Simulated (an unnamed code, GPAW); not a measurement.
**Sc2CS2 MXene bilayer, AA in an electric field**

How does Sc2CS2 MXene bilayer, AA screen a perpendicular field?

Program: GPAW 26.7.0 and the unnamed code. Level of theory: unnamed-code plane waves; layer without images along its normal, relaxation of atoms and in-plane cell, with D3(BJ) dispersion; PAW set soft_1, in the first sound run; inputs show where later runs differ. Results are calculated unless marked as measured.

This is a report of a sequence of runs, with most program output left out.

## 1. The starting structure

The cell holds 10 atoms: 4 S, 4 Sc and 2 C. Cell: a = 3.226 Å, b = 3.226 Å, c = 31.233 Å, α = 90.0°, β = 90.0°, γ = 120.0°. Regions: layer 1: Sc2CS2 MXene, 5 atoms (2 S, 2 Sc and 1 C); layer 2: Sc2CS2 MXene, 5 atoms (2 S, 2 Sc and 1 C). Vacuum lies along c.

## 2. Relaxing the atoms

Forces are removed first; all later runs use this geometry.

Input file input.yaml:

```yaml
crystal:
  lattice:
    - [3.22608, 0.0, 0.0]
    - [-1.61304, 2.7938672346, 0.0]
    - [0.0, 0.0, 31.2327961502]
  atoms:
    - { symbol: S, position: [0.3333333333, 0.6666666667, 0.2561410116] }
    - { symbol: Sc, position: [0.6666666667, 0.3333333333, 0.3133012418] }
    - { symbol: C, position: [0.0, 0.0, 0.3540572859] }
    - { symbol: Sc, position: [0.3333333333, 0.6666666667, 0.3948133301] }
    - { symbol: S, position: [0.6666666667, 0.3333333333, 0.4519735603] }
    - { symbol: S, position: [0.3333333333, 0.6666666667, 0.5480264397] }
    - { symbol: Sc, position: [0.6666666667, 0.3333333333, 0.6051866699] }
    - { symbol: C, position: [0.0, 0.0, 0.6459427141] }
    - { symbol: Sc, position: [0.3333333333, 0.6666666667, 0.6866987582] }
    - { symbol: S, position: [0.6666666667, 0.3333333333, 0.7438589884] }
  periodic: [true, true, false]
kpoints:
  mp_grid: { grid: [12, 12, 1] }
hamiltonian:
  xc: pbe
  dispersion: d3bj
  pseudopotentials: { kind: paw, paw: { folder: soft_1 } }
scf:
  occupations: { method: fermi_dirac, width: 0.05 }
relax:
  f_tol: 0.01
  max_steps: 90
  cell: {}
```

The run is started by

```
$ dft run input.yaml --threads 4 --pin off --max-ram 8192MiB --backend cpu --events-out ev --progress --plain --runs-dir out
```

Wall time 90 s (4 threads of Arm Neoverse V2, shared host); peak memory 1.3 GiB.

Relaxation path:

```
step  energy less that of the first step (eV)  largest force component (eV/Å)  volume (Å³)
   1                                   0.0000                          0.7491       489.11
   2                                  -0.1638                          0.3323       504.03
   3                                  -0.2117                          0.4289       524.53
   4                                  -0.2724                          0.3484       530.00
   5                                  -0.3609                          0.0744       542.97
   6                                  -0.3982                          0.1267       561.25
   7                                  -0.3999                          0.0607       563.21
   8                                  -0.4009                          0.0722       563.32
   9                                  -0.4037                          0.0069       563.56
  10                                  -0.4037                          0.0073       563.90
 11*                                  -0.4188                          0.0068       563.90
  12                                  -0.4188                          0.0077       565.95
  13                                  -0.4189                          0.0005       565.45
 14*                                  -0.4190                          0.0005       565.45
```

Relaxation steps marked * repeat the geometry before them on a plane-wave basis chosen anew for their cell, so energy and pressure can jump there.

Forces are held to the 12 operations that the run works with; a distortion that breaks them can't arise in this run.

```
cell as run  before  after  change
      a (Å)   3.226  3.469  +7.5 %
      b (Å)   3.226  3.469  +7.5 %
```

The atoms that moved most (Å, along periodic axes as changes of fractional coordinates times the final cell, across vacuum about the mean position):

```
atom     dx     dy      dz  length
 S10  0.000  0.000  -0.657   0.657
  S1  0.000  0.000   0.657   0.657
 Sc7  0.000  0.000  -0.443   0.443
 Sc4  0.000  0.000   0.443   0.443
  C3  0.000  0.000   0.401   0.401
  C8  0.000  0.000  -0.401   0.401
 Sc2  0.000  0.000   0.337   0.337
 Sc9  0.000  0.000  -0.337   0.337
```

Numbers from this step:

| Quantity | Value |
| --- | --- |
| free energy | -12663.8724 eV |
| smearing term TS | 0.05741 eV |
| symmetry operations | 12 |

The relaxation lowered the energy of the cell by 0.419 eV.

## 3. The slab's potential

With the geometry fixed, the planar mean of the potential gives the vacuum level on each side.

This step: GPAW, PAW setups; slab in vacuum (GPAW 26.7.0).

The cell differs from the one that the last finished run ended in (c 54.266 → 29.919 Å).

Input file run.py:

```python
import json
import numpy as np
from ase import Atoms
from gpaw import GPAW, PW

slab = Atoms(
    ['S', 'Sc', 'C', 'Sc', 'S', 'S', 'Sc', 'C', 'Sc', 'S'],
    positions=[
        [0.00000, 2.00267, 8.00000],
        [1.73437, 1.00134, 9.46532],
        [0.00000, -0.00000, 10.80279],
        [0.00000, 2.00267, 12.11755],
        [1.73437, 1.00134, 13.57937],
        [0.00000, 2.00267, 16.34011],
        [1.73437, 1.00134, 17.80194],
        [-0.00000, 0.00000, 19.11670],
        [0.00000, 2.00267, 20.45417],
        [1.73437, 1.00134, 21.91949]],
    cell=[[3.46873, -0.0, 0.0], [-1.73437, 3.00401, -0.0], [0.0, -0.0, 29.9195]],
    pbc=[True, True, False])

slab.calc = GPAW(mode=PW(500), xc='PBE', kpts={'size': (12, 12, 1), 'gamma': True},
                 occupations={'name': 'fermi-dirac', 'width': 0.05}, nbands='160%',
                 convergence={'density': 1e-05}, maxiter=200,
                 poissonsolver={'dipolelayer': 'xy'},
                 symmetry={'tolerance': 1e-3}, txt='slab.txt')
result = {}
energy = slab.get_potential_energy()
fermi = slab.calc.get_fermi_level()
v = slab.calc.get_electrostatic_potential().mean((0, 1)) - fermi
n = slab.calc.get_pseudo_density().mean((0, 1))
L = slab.cell[2, 2]
z = np.arange(len(v)) * L / len(v)
low, high = slab.positions[:, 2].min(), slab.positions[:, 2].max()
below, above = np.interp([low - 5.8, high + 5.8], z, v)
slopes = [np.interp(x, z, np.gradient(v, z)) for x in (low - 5.8, high + 5.8)]
eps = np.array([[slab.calc.get_eigenvalues(k, s) for k in range(len(slab.calc.get_ibz_k_points()))]
                for s in range(slab.calc.get_number_of_spins())]) - fermi
top, bottom = eps[eps < 0].max(), eps[eps > 0].min()
dipole = slab.get_dipole_moment()[2]
print(f'energy {energy:.4f} eV, Fermi level {fermi:.4f} eV, dipole {dipole:.5f} e A')
print(f'potential 5.8 A off the faces, from the Fermi level: lower {below:.4f} eV, upper {above:.4f} eV')
print(f'slope of the potential there: lower {slopes[0]:.5f}, upper {slopes[1]:.5f} eV/A')
print(f'nearest levels on the mesh: {top:.4f} and {bottom:.4f} eV')
print('magnetic moment', round(slab.get_magnetic_moment(), 3))
result.update(energy=energy, fermi=fermi, dipole=dipole, below=below, above=above, slopes=slopes, edges=[top, bottom],
              z=z.tolist(), v=v.tolist(), n=n.tolist(), positions=slab.positions.tolist(),
              forces=slab.get_forces(apply_constraint=False).tolist(), moments=slab.get_magnetic_moments().tolist())
json.dump(result, open('result.json', 'w'))
```

The run is started by

```
$ OMP_NUM_THREADS=1 OPENBLAS_NUM_THREADS=1 python run.py
```

This step gave:

| Property | Result |
| --- | --- |
| dipole along the normal | -3.24e-4 e·Å |
| levels nearest the Fermi level on the mesh | -0.002398, 0.01043 eV from the Fermi level |
| upper work function | 6.848 eV |
| lower work function | 6.842 eV |

The electrostatic potential energy of an electron (without an applied field's), less the Fermi level, planar mean oscillates, so the rows of the table below give means over windows of 1 Å about each position, cut where the curve ends. Its maxima inside the range that stand out by 2 % of the span (Å: eV): 8.7: -3.64, 10.3: -2.50, 11.3: -2.72, 12.9: -3.77, 15.0: 5.65, 17.0: -3.77, 18.7: -2.95, 19.6: -2.49, 21.2: -3.63. Its minima: 8.0: -14.0, 9.4: -11.6, 10.8: -7.14, 12.2: -11.6, 13.6: -14.2, 16.4: -14.2, 17.8: -11.6, 19.1: -7.13, 20.5: -11.6, 21.9: -14.0.

The electrostatic potential energy of an electron (without an applied field's), less the Fermi level, planar mean by z; means over each step:

z (Å), electrostatic potential energy of an electron (without an applied field's), less the Fermi level, planar mean (eV) and a bar from the least value:
```
        0        6.8 ##############################
        1        6.8 ##############################
        2        6.8 ##############################
        3        6.8 ##############################
        4        6.8 ##############################
        5        6.8 ##############################
        6        6.7 ##############################
        7        4.2 #########################
        8       -9.2 
        9       -7.0 ####
       10       -5.9 ######
       11       -4.8 ########
       12       -8.9 #
       13       -6.8 #####
       14       -4.6 #########
       15        5.1 ###########################
       16       -6.0 ######
       17       -6.4 #####
       18       -8.5 #
       19       -4.8 ########
       20       -6.5 #####
       21       -6.5 #####
       22       -8.8 #
       23        4.8 ##########################
       24        6.8 ##############################
       25        6.8 ##############################
       26        6.8 ##############################
       27        6.8 ##############################
       28        6.8 ##############################
       29        6.8 ##############################
```

The pseudo valence density, planar mean oscillates, so the rows of the table below give means over windows of 2.62 Å about each position, cut where the curve ends. Its maxima inside the range that stand out by 2 % of the span (Å: e/Å³): 8.4: 0.413, 9.5: 1.07, 10.8: 0.401, 12.2: 1.10, 13.3: 0.416, 13.8: 0.363, 16.1: 0.363, 16.6: 0.416, 17.8: 1.10, 19.1: 0.401, 20.4: 1.07, 21.5: 0.413. Its minima: 8.6: 0.387, 10.3: 0.339, 11.4: 0.352, 12.9: 0.381, 13.7: 0.341, 15.0: 0.0621, 16.3: 0.341, 17.0: 0.381, 18.5: 0.352, 19.6: 0.339, 21.3: 0.387.

Pseudo valence density, planar mean against z; means over each step:

z (Å), pseudo valence density, planar mean (e/Å³) and a bar:
```
     3.93       0.00 
     6.55       0.10 #####
     9.17       0.55 ##############################
    11.79       0.56 ##############################
    14.41       0.22 ############
    17.03       0.55 #############################
    19.65       0.55 #############################
    22.27       0.26 ##############
    24.89       0.00 
    27.51       0.00
```

Force by atom:

```csv
atom,x (eV/Å),y (eV/Å),z (eV/Å),size
S1,0.000,0.000,-0.105,0.105
Sc2,0.000,0.000,-0.076,0.076
C3,0.000,0.000,-0.006,0.006
Sc4,0.000,0.000,-0.011,0.011
S5,0.000,0.000,-0.006,0.006
S6,0.000,0.000,0.006,0.006
Sc7,0.000,0.000,0.011,0.011
C8,0.000,0.000,0.006,0.006
Sc9,0.000,0.000,0.076,0.076
S10,0.000,0.000,0.105,0.105
```

The potential is flat to 3.9e-5 eV/Å where it is read, so the vacuum is wide enough. The geometry is the other program's minimum (found with a dispersion term); here the largest force on a free atom is 0.11 eV/Å.

## 4. Field on

A uniform field along the normal polarises the slab; the atoms stay fixed, so this is the electronic response alone.

Changes to run.py since step 3:

```diff
@@ -4,2 +4,3 @@
 from gpaw import GPAW, PW
+from gpaw.external import ConstantElectricField
 
@@ -25,2 +26,3 @@
                  poissonsolver={'dipolelayer': 'xy'},
+                 external=ConstantElectricField(-0.2, [0, 0, 1]),
                  symmetry={'tolerance': 1e-3}, txt='slab.txt')
```

This step gave:

```yaml
dipole_along_the_normal: -0.1828 e·Å
levels_nearest_the_fermi_level_on_the_mesh: -0.002345, 0.01036 eV from the Fermi level
potential_below_the_slab_the_applied_field_s_own_ramp_left_out: 5.260 eV from the Fermi level
potential_above_the_slab_the_applied_field_s_own_ramp_left_out: 8.434 eV from the Fermi level
```

The electrostatic potential energy of an electron (without an applied field's), less the Fermi level, planar mean oscillates, so the rows of the table below give means over windows of 1 Å about each position, cut where the curve ends. Its maxima inside the range that stand out by 2 % of the span (Å: eV): 8.7: -4.88, 10.3: -3.43, 11.3: -3.45, 12.9: -4.18, 15.0: 5.65, 17.0: -3.36, 18.7: -2.21, 19.6: -1.56, 21.2: -2.38, 28.0: 8.43. Its minima: 8.0: -15.4, 9.4: -12.7, 10.8: -7.96, 12.2: -12.1, 13.6: -14.4, 16.4: -13.9, 17.8: -11.0, 19.1: -6.31, 20.5: -10.5, 21.9: -12.6.

Electrostatic potential energy of an electron (without an applied field's), less the Fermi level, planar mean against z; means over each step:

```csv
z (Å),"electrostatic potential energy of an electron (without an applied field's), less the Fermi level, planar mean (eV)"
0,5.86
1,5.26
2,5.26
3,5.26
4,5.26
5,5.26
6,5.16
7,2.66
8,-10.6
9,-8.15
10,-6.85
11,-5.58
12,-9.45
13,-7.17
14,-4.81
15,5.10
16,-5.76
17,-5.98
18,-7.87
19,-3.99
20,-5.51
21,-5.29
22,-7.42
23,6.30
24,8.34
25,8.43
26,8.43
27,8.43
28,8.43
29,8.43
```

Force by atom:

```
atom  x (eV/Å)  y (eV/Å)  z (eV/Å)   size
  S1     0.000     0.000    -0.096  0.096
 Sc2     0.000     0.000    -0.082  0.082
  C3     0.000     0.000    -0.013  0.013
 Sc4     0.000     0.000    -0.008  0.008
  S5     0.000     0.000    -0.008  0.008
  S6     0.000     0.000     0.005  0.005
 Sc7     0.000     0.000     0.014  0.014
  C8     0.000     0.000     0.000  0.000
 Sc9     0.000     0.000     0.069  0.069
 S10     0.000     0.000     0.117  0.117
```

The dipole is now -0.183 e Å, against -3.2e-4 in the run without a field.

## 5. Field on

Changes to run.py since step 4:

```diff
@@ -26,3 +26,3 @@
                  poissonsolver={'dipolelayer': 'xy'},
-                 external=ConstantElectricField(-0.2, [0, 0, 1]),
+                 external=ConstantElectricField(-0.1, [0, 0, 1]),
                  symmetry={'tolerance': 1e-3}, txt='slab.txt')
```

Numbers from this step:

| Item | Value |
| --- | --- |
| dipole along the normal | -0.09144 e·Å |
| levels nearest the Fermi level on the mesh | -0.002387, 0.01040 eV from the Fermi level |
| potential below the slab, the applied field's own ramp left out | 6.052 eV from the Fermi level |
| potential above the slab, the applied field's own ramp left out | 7.640 eV from the Fermi level |

The electrostatic potential energy of an electron (without an applied field's), less the Fermi level, planar mean oscillates, so the rows of the table below give means over windows of 1 Å about each position, cut where the curve ends. Its maxima inside the range that stand out by 2 % of the span (Å: eV): 8.7: -4.26, 10.3: -2.96, 11.3: -3.08, 12.9: -3.98, 15.0: 5.65, 17.0: -3.57, 18.7: -2.58, 19.6: -2.03, 21.2: -3.01, 28.0: 7.64. Its minima: 8.0: -14.7, 9.4: -12.1, 10.8: -7.55, 12.2: -11.8, 13.6: -14.3, 16.4: -14.0, 17.8: -11.3, 19.1: -6.72, 20.5: -11.0, 21.9: -13.3.

The electrostatic potential energy of an electron (without an applied field's), less the Fermi level, planar mean by z; means over each step:

```csv
z (Å),"electrostatic potential energy of an electron (without an applied field's), less the Fermi level, planar mean (eV)"
0,6.35
1,6.05
2,6.05
3,6.05
4,6.05
5,6.05
6,5.95
7,3.42
8,-9.89
9,-7.56
10,-6.35
11,-5.19
12,-9.15
13,-6.97
14,-4.72
15,5.10
16,-5.87
17,-6.18
18,-8.18
19,-4.39
20,-6.01
21,-5.89
22,-8.12
23,5.53
24,7.55
25,7.64
26,7.64
27,7.64
28,7.64
29,7.64
```

Force by atom:

```csv
atom,x (eV/Å),y (eV/Å),z (eV/Å),size
S1,0.000,0.000,-0.100,0.100
Sc2,0.000,0.000,-0.079,0.079
C3,0.000,0.000,-0.009,0.009
Sc4,0.000,0.000,-0.009,0.009
S5,0.000,0.000,-0.007,0.007
S6,0.000,0.000,0.006,0.006
Sc7,0.000,0.000,0.013,0.013
C8,0.000,0.000,0.003,0.003
Sc9,0.000,0.000,0.073,0.073
S10,0.000,0.000,0.112,0.112
```

The dipole is now -0.0914 e Å, against -3.2e-4 in the run without a field.

## 6. Field on

Changes to run.py since step 5:

```diff
@@ -26,3 +26,3 @@
                  poissonsolver={'dipolelayer': 'xy'},
-                 external=ConstantElectricField(-0.1, [0, 0, 1]),
+                 external=ConstantElectricField(-0.05, [0, 0, 1]),
                  symmetry={'tolerance': 1e-3}, txt='slab.txt')
```

The electrostatic potential energy of an electron (without an applied field's), less the Fermi level, planar mean oscillates, so the rows of the table below give means over windows of 1 Å about each position, cut where the curve ends. Its maxima inside the range that stand out by 2 % of the span (Å: eV): 8.7: -3.95, 10.3: -2.73, 11.3: -2.90, 12.9: -3.87, 15.0: 5.65, 17.0: -3.67, 18.7: -2.77, 19.6: -2.26, 21.2: -3.32. Its minima: 8.0: -14.3, 9.4: -11.9, 10.8: -7.34, 12.2: -11.7, 13.6: -14.2, 16.4: -14.1, 17.8: -11.4, 19.1: -6.93, 20.5: -11.3, 21.9: -13.7.

Electrostatic potential energy of an electron (without an applied field's), less the Fermi level, planar mean against z; means over each step:

```csv
z (Å),"electrostatic potential energy of an electron (without an applied field's), less the Fermi level, planar mean (eV)"
0,6.60
1,6.45
2,6.45
3,6.45
4,6.45
5,6.44
6,6.34
7,3.81
8,-9.55
9,-7.26
10,-6.11
11,-4.99
12,-9.01
13,-6.88
14,-4.67
15,5.10
16,-5.92
17,-6.28
18,-8.33
19,-4.60
20,-6.26
21,-6.19
22,-8.47
23,5.15
24,7.16
25,7.24
26,7.24
27,7.24
28,7.24
29,7.24
```

## 7. Field on

Changes to run.py since step 6:

```diff
@@ -26,3 +26,3 @@
                  poissonsolver={'dipolelayer': 'xy'},
-                 external=ConstantElectricField(-0.05, [0, 0, 1]),
+                 external=ConstantElectricField(0.05, [0, 0, 1]),
                  symmetry={'tolerance': 1e-3}, txt='slab.txt')
```

The electrostatic potential energy of an electron (without an applied field's), less the Fermi level, planar mean oscillates, so the rows of the table below give means over windows of 1 Å about each position, cut where the curve ends. Its maxima inside the range that stand out by 2 % of the span (Å: eV): 8.7: -3.32, 10.3: -2.26, 11.3: -2.53, 12.9: -3.67, 15.0: 5.65, 17.0: -3.87, 18.7: -3.14, 19.6: -2.73, 21.2: -3.95. Its minima: 8.0: -13.7, 9.4: -11.3, 10.8: -6.93, 12.2: -11.4, 13.6: -14.1, 16.4: -14.2, 17.8: -11.7, 19.1: -7.34, 20.5: -11.9, 21.9: -14.3.

Electrostatic potential energy of an electron (without an applied field's), less the Fermi level, planar mean against z; means over each step:

```csv
z (Å),"electrostatic potential energy of an electron (without an applied field's), less the Fermi level, planar mean (eV)"
0,7.09
1,7.24
2,7.24
3,7.24
4,7.24
5,7.24
6,7.13
7,4.57
8,-8.86
9,-6.67
10,-5.61
11,-4.59
12,-8.71
13,-6.68
14,-4.57
15,5.09
16,-6.02
17,-6.48
18,-8.64
19,-5.00
20,-6.76
21,-6.80
22,-9.17
23,4.38
24,6.37
25,6.45
26,6.45
27,6.45
28,6.45
29,6.45
```

(Continued in part 2 of 2.)

[Logs are printed without paths, hosts, clocks, repeated set-up lines and the standing remarks that a program may print on its own settings, such as how far it seeks lower states.]

[Hosts, paths, dates, database ids (printed as entryN), source tags and the programs' standing remarks are cut or masked in the printed files.]
